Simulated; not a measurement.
Entries from a set of simulations; values are calculated unless marked as measured.

**Magnetic state of zigzag V chain from several starts**

The cell holds 2 atoms: 2 V. Cell: a = 12.000 Å, b = 12.000 Å, c = 2.959 Å, α = 90.0°, β = 90.0°, γ = 90.0°. Relaxed from a cell built as: model lattice; then relaxed. Vacuum lies along a and b. The structure's axis is c.

```
method                    : LDA; plane-wave spin-polarised DFT, collinear, default PAW files, self-consistent single point (and 2 further levels or steps)
program                   : unnamed code
settings of one run       : cutoff 420 eV, 1×1×12 k-mesh, Fermi-Dirac occupations, smearing width 0.1 eV, search for lower states off
cost                      : 4 runs, 33 s in all on 4 threads of Arm Neoverse V2, shared host (the runs of this entry)
notes                     : The program’s warnings: seeded moment not kept. Functional: LDA. The program’s own search for lower states was off in the run that this rests on.
lowest state found        : non-magnetic
starts that kept a moment : 0 of 2
```

None of the 2 starts keeps a moment, so these runs find no magnetism at this level; orders in larger cells may still exist. The runs' energies spread over under 0.001 meV an atom.

[Logs and program files are shortened in this print: banners, set-up blocks, solver, clock and traceback lines can be left out without a mark of their own.]

[Logs are printed without paths, hosts, clocks, repeated set-up lines and the standing remarks that a program may print on its own settings, such as how far it seeks lower states.]

[Hosts, paths, dates, database ids (printed as entryN), source tags and the programs' standing remarks are cut or masked in the printed files.]

[Where a cell is said to come from a database of computed structures, the database is the Materials Project.]
